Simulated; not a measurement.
# From contact to tunnelling in a linear La chain, part 4 of 4

Aim: how does the conductance of a linear La chain fall as one bond is opened?

DFT PBE, plane waves, PAW; relaxation of a chain's period (the session's first sound run).

So far, conductance of the junction (G₀): step 4 (transmission between the leads, stretch of the bond -0.2 Å) 3.86; step 9 (stretch of the bond 1.8 Å) 1.24; step 11 (stretch of the bond 2.5 Å) 0.891; step 12 (stretch of the bond 3.3 Å) 0.485; step 13 (stretch of the bond 4.2 Å) 0.159.

## (16) The same system on other settings: output.transmission.reduced_basis = false

This step: DFT PBE, plane waves, PAW; transmission of a junction in a chain; changed: output.transmission.reduced_basis = false.

The atoms of the transmission run (1.2 Å) are kept and the input is varied, to see whether the result depends on it.

The input, input.yaml:

```yaml
crystal:
  lattice:
    - [7.5, 0.0, 0.0]
    - [0.0, 7.5, 0.0]
    - [0.0, 0.0, 36.9395229029]
  atoms:
    - { symbol: La, position: [0.5, 0.5, 0.0] }
    - { symbol: La, position: [0.5, 0.5, 0.080626206] }
    - { symbol: La, position: [0.5, 0.5, 0.161252412] }
    - { symbol: La, position: [0.5, 0.5, 0.241878617] }
    - { symbol: La, position: [0.5, 0.5, 0.322504823] }
    - { symbol: La, position: [0.5, 0.5, 0.403131029] }
    - { symbol: La, position: [0.5, 0.5, 0.516242765] }
    - { symbol: La, position: [0.5, 0.5, 0.596868971] }
    - { symbol: La, position: [0.5, 0.5, 0.677495177] }
    - { symbol: La, position: [0.5, 0.5, 0.758121383] }
    - { symbol: La, position: [0.5, 0.5, 0.838747588] }
    - { symbol: La, position: [0.5, 0.5, 0.919373794] }
kpoints:
  mp_grid: { grid: [1, 1, 4] }
scf:
  occupations: { method: fermi_dirac, width: 0.05 }
hamiltonian:
  xc: pbe
output:
  transmission:
    e_range: [-2, 2]
    de: 0.035
    kmesh: [1, 1]
    reduced_basis: false
    leads: [[11, 0]]
  dos: { projected: true, e_range: [-4, 3] }
  write_potential: true
  write_density: true
  volumetric_format: npy
```

The run is started by

```
> dft run input.yaml --threads 4 --pin off --max-ram 8192MiB --backend cpu --events-out ev --progress --plain --runs-dir out
```

Numbers of over 12 decimals in the logs are rounded to 6 here.

Output:

```text
[...]
Crystal: 12 atoms, lattice volume = 2077.848 Å³
Basis set: ecut = 420 eV, 40659 PW (Γ)
Bands: 80, of which v1, the nominal top of the filled ones, is band 66 counted from 1 (65 counted from 0)
Symmetry: 16 space group operations
[...]
k-points: 3 of 4
[...]
SCF iter   1: F=—  HF=-74975.975794 eV  |F-HF|=—  |Δ(HF+E_count)|=         —  Δρ=7.69e-3  dr2=7.68e0  ethr=1.77e-3  ⟨swp⟩=8.0  Hψ=1300  notcnv=0
[...]
SCF iter  13: F=-74975.603279 eV  HF=-74975.603279 eV  |F-HF|=6.19e-8  |Δ(HF+E_count)|=   3.74e-7  Δρ=9.59e-7  dr2=8.45e-8  ethr=7.58e-11  ⟨swp⟩=22.3  Hψ=954  notcnv=0
SCF 1 converged in 13 iterations: F = -74975.603279 eV  dr2 = 8.45e-8
[...]
transmission: 8 of 54 steps passed
transmission: 12 of 54 steps passed
[...]
transmission: 54 of 54 steps passed
[...]
SCF converged after 13 iterations
Free energy (F): -74975.603279 eV
[...]
Internal energy: -74975.379247 eV  (E = F + TS)
E sigma→0 (E₀):  -74975.491263 eV
Entropy (-TS):   -0.224032 eV (-18.669 meV/atom)
Fermi energy:    0.037899 eV
[...]
--- Band table (eV) ---
  k-point 0: bands = [... 62 lower, -0.2291, -0.1364, -0.0754, -0.0754, 0.0310, 0.1802, 0.2957, 0.2957, ... 10 higher]
  k-point 1: bands = [... 62 lower, -0.2475, -0.0903, -0.0282, -0.0282, 0.0231, 0.2278, 0.2451, 0.2451, ... 10 higher]
  k-point 2: bands = [... 62 lower, -0.1896, -0.1412, 0.0225, 0.0225, 0.1541, 0.1721, 0.1928, 0.1928, ... 10 higher]
--- Transmission ---
  basis      : 497 plane waves across, 54 finite elements along
  points     : 1, standing for a mesh of 1 x 1
[...]
filled         : 5.2 meV over the level at which it is neutral
    channels       : 4.000000e0 a spin
[...]
junction   : crystal 0 to crystal 0, -1.49 to 32.47 Å
    transmission   : 1.836327e0 a spin
    conductance    : 2.5208e14 S/m² at 300 K (2.5204e14 on every other energy)
[...]
resistance     : 2.1520e-3 Ω µm² beyond half of each lead's own
```

Wall time 5.6 min (4 threads of Arm Neoverse V2, shared host); peak memory 3.6 GiB; 22 min of CPU time.

Numbers from this step:

```
energy at zero smearing                                      : -74975.4913 eV
transmission at the energy nearest the Fermi level, one spin : 1.836
step of the lead's Hamiltonian                               : 18.6 meV
conductance of the junction                                  : 1.830 G₀
```

Transmission, one spin against energy, zero at the Fermi level:

```csv
energy (eV),"transmission, one spin"
-2.00,0
-1.90,0
-1.79,0
-1.69,0
-1.58,0
-1.48,0
-1.37,0
-1.23,0
-1.12,0
-1.02,0.142
-0.92,0.561
-0.81,0.817
-0.70,1.01
-0.60,1.07
-0.49,1.13
-0.39,1.29
-0.28,1.49
-0.18,1.68
-0.07,1.80
-0.01,1.84
0.07,1.84
0.17,1.79
0.28,1.73
0.38,2.34
0.48,2.24
0.59,2.37
0.69,3.27
0.73,3.96
0.80,2.42
0.91,1.37
0.94,1.67
1.01,0.333
1.11,0.0670
1.22,0.00194
1.36,1.4e-4
1.47,0.00243
1.57,0.106
1.68,0.628
1.75,1.74
1.78,1.27
1.89,1.02
1.99,0.939
```

It took 5.6 min against 84 s for the run it varies, and the conductance is 1.83 G₀ against 1.83 G₀.

The transmission at the energy nearest the Fermi level, one spin, channels at the energy nearest the Fermi level, one spin, step of the lead's Hamiltonian and conductance of the lead as this run defines it stay within 0.2 % plus 0.001 of the run it varies.

## (17) A varied input: output.transmission.reduced_basis = false

The atoms of the transmission run (1.2 Å) are kept and the input is varied, to see whether the result depends on it.

input.yaml is that of step 16.

Output:

```text
[...]
Crystal: 12 atoms, lattice volume = 2077.848 Å³
Basis set: ecut = 420 eV, 40659 PW (Γ)
Bands: 80, of which v1, the nominal top of the filled ones, is band 66 counted from 1 (65 counted from 0)
Symmetry: 16 space group operations
[...]
k-points: 3 of 4
[...]
SCF iter   1: F=—  HF=-74975.975794 eV  |F-HF|=—  |Δ(HF+E_count)|=         —  Δρ=7.69e-3  dr2=7.68e0  ethr=1.77e-3  ⟨swp⟩=8.0  Hψ=1300  notcnv=0
[...]
SCF iter  13: F=-74975.603279 eV  HF=-74975.603279 eV  |F-HF|=6.19e-8  |Δ(HF+E_count)|=   3.74e-7  Δρ=9.59e-7  dr2=8.45e-8  ethr=7.58e-11  ⟨swp⟩=22.3  Hψ=954  notcnv=0
SCF 1 converged in 13 iterations: F = -74975.603279 eV  dr2 = 8.45e-8
[...]
transmission: 8 of 54 steps passed
transmission: 12 of 54 steps passed
[...]
transmission: 54 of 54 steps passed
[...]
SCF converged after 13 iterations
Free energy (F): -74975.603279 eV
[...]
Internal energy: -74975.379247 eV  (E = F + TS)
E sigma→0 (E₀):  -74975.491263 eV
Entropy (-TS):   -0.224032 eV (-18.669 meV/atom)
Fermi energy:    0.037899 eV
[...]
--- Band table (eV) ---
  k-point 0: bands = [... 62 lower, -0.2291, -0.1364, -0.0754, -0.0754, 0.0310, 0.1802, 0.2957, 0.2957, ... 10 higher]
  k-point 1: bands = [... 62 lower, -0.2475, -0.0903, -0.0282, -0.0282, 0.0231, 0.2278, 0.2451, 0.2451, ... 10 higher]
  k-point 2: bands = [... 62 lower, -0.1896, -0.1412, 0.0225, 0.0225, 0.1541, 0.1721, 0.1928, 0.1928, ... 10 higher]
--- Transmission ---
  basis      : 497 plane waves across, 54 finite elements along
  points     : 1, standing for a mesh of 1 x 1
[...]
filled         : 5.2 meV over the level at which it is neutral
    channels       : 4.000000e0 a spin
[...]
junction   : crystal 0 to crystal 0, -1.49 to 32.47 Å
    transmission   : 1.836327e0 a spin
    conductance    : 2.5208e14 S/m² at 300 K (2.5204e14 on every other energy)
[...]
resistance     : 2.1520e-3 Ω µm² beyond half of each lead's own
```

Elapsed: 5.6 min, on 4 threads; peak memory 3.6 GiB.

Transmission, one spin against energy, zero at the Fermi level:

| energy (eV) | transmission, one spin |
| --- | --- |
| -2.000 | 0 |
| -1.790 | 0 |
| -1.615 | 0 |
| -1.405 | 0 |
| -1.195 | 0 |
| -0.985 | 0.337 |
| -0.810 | 0.817 |
| -0.600 | 1.07 |
| -0.390 | 1.29 |
| -0.215 | 1.62 |
| -0.005 | 1.84 |
| 0.205 | 1.77 |
| 0.415 | 2.30 |
| 0.590 | 2.37 |
| 0.730 | 3.96 |
| 0.800 | 2.42 |
| 0.940 | 1.67 |
| 1.010 | 0.333 |
| 1.185 | 0.00157 |
| 1.395 | 1.8e-4 |
| 1.605 | 0.222 |
| 1.745 | 1.74 |
| 1.815 | 1.10 |

It took 5.6 min against 84 s for the run it varies, and the conductance is 1.83 G₀ against 1.83 G₀.

The transmission at the energy nearest the Fermi level, one spin, channels at the energy nearest the Fermi level, one spin, step of the lead's Hamiltonian and conductance of the lead as this run defines it stay within 0.2 % plus 0.001 of the run it varies.

## (18) Outcome

```json
{
 "conductance, bond stretched by -0.2 Å": "3.86 G₀",
 "conductance, bond stretched by 0.3 Å": "3.73 G₀",
 "conductance, bond stretched by 0.7 Å": "2.85 G₀",
 "conductance, bond stretched by 1.2 Å": "1.83 G₀",
 "conductance, bond stretched by 1.8 Å": "1.24 G₀",
 "conductance, bond stretched by 2.5 Å": "0.891 G₀",
 "conductance, bond stretched by 3.3 Å": "0.485 G₀",
 "conductance, bond stretched by 4.2 Å": "0.159 G₀",
 "mean slope of −ln G over the 4 widest gaps": "0.86 per Å, one decade in 2.68 Å"
}
```

The conductance falls from 3.86 G₀ to 0.159 G₀ as the bond goes from -0.2 to 4.2 Å of stretch. The fit over the 4 widest gaps begins near contact or bends, so its slope of 0.86 per Å is a mean and no vacuum decay constant. The other bonds were kept at the relaxed length, so the jump to contact of a real chain is absent. Transport is coherent and elastic here: the atoms are frozen, so scattering by vibrations plays no part. Spin-orbit coupling is left out, which matters for the bands of heavy atoms. The lead's cell of one atom keeps the chain straight and evenly spaced; a zigzag or dimerised form may lie lower.

[Logs are printed without paths, hosts, clocks, repeated set-up lines and the standing remarks that a program may print on its own settings, such as how far it seeks lower states.]

[Hosts, paths, dates, database ids (printed as entryN), source tags and the programs' standing remarks are cut or masked in the printed files.]
